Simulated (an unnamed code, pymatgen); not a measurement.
**Powder indexing, worked**

A single-phase powder gives the lines below with neutrons of λ = 2.41 Å. Its formula is KLaMg.

The pattern is calculated, not measured: kinematic powder neutron diffraction, constant wavelength, bound coherent scattering lengths of natural elements, Lorentz factor 1/(sin² θ cos θ), nuclear scattering alone (pymatgen; no thermal factor). Listed are lines of intensity 1 or more between 5° and 80°.

```
2θ (°)      I
26.612   12.1
32.793    2.6
46.985   92.2
47.128  100.0
54.813    3.3
68.744   55.7
75.023    4.2
78.170    1.3
```

Find the lattice, the cell and the symmetry.

The lines index on hexagonal axes, where 1/d² = 4(h² + hk + k²)/(3a²) + l²/c². Least squares over the listed lines gives 4/(3a²) = 0.036479 and 1/c² = 0.018397 Å⁻².

```
2θ (°)  1/d² obs  hkl  1/d² calc
26.612   0.03648  100    0.03648
32.793   0.05488  101    0.05488
46.985   0.10944  110    0.10944
47.128   0.11007  102    0.11007
54.813   0.14592  200    0.14592
68.744   0.21951  202    0.21951
75.023   0.25536  210    0.25536
78.170   0.27375  211    0.27375
```

Cell: a = 6.0457 Å, c = 7.3727 Å; volume 233.4 Å³.

In the true structure no condition holds for general hkl: the lattice is primitive. Further conditions: hhl: l=2n (conditions on zones mark glide planes, those on rows screw axes). Absences alone leave P31c, P-31c, P6_3mc, P-62c and P6_3/mmc; intensities must choose among them.

In the model, 2 formula units of KLaMg fill the cell, 38.9 Å³ a site, density 2.88 g/cm³.

The pattern was computed from this structure, KLaMg, P6_3/mmc (no. 194):

| site | atom | x | y | z |
| --- | --- | --- | --- | --- |
| 2a | La | 0 | 0 | 0 |
| 2d | K | 1/3 | 2/3 | 3/4 |
| 2c | Mg | 1/3 | 2/3 | 1/4 |

A made-up structure: cell and coordinates come from a r2SCAN relaxation of a made-up starting structure.

Run times and hardware (KLaMg), all on 4 threads of Intel Xeon Platinum 8223CL at 3.00GHz (Skylake/Cascade Lake), shared host:

| program | run | level | atoms | k-mesh | cutoff | wall time |
| --- | --- | --- | --- | --- | --- | --- |
| pymatgen | neutron powder pattern | – | – | – | – | 2.6 s |
| unnamed code | cell relaxation | r2SCAN | 6 | 6×6×3 | 500 eV | 57 s |

[Logs are printed without paths, hosts, clocks, repeated set-up lines and the standing remarks that a program may print on its own settings, such as how far it seeks lower states.]

[A formula made up here can match a known compound.]
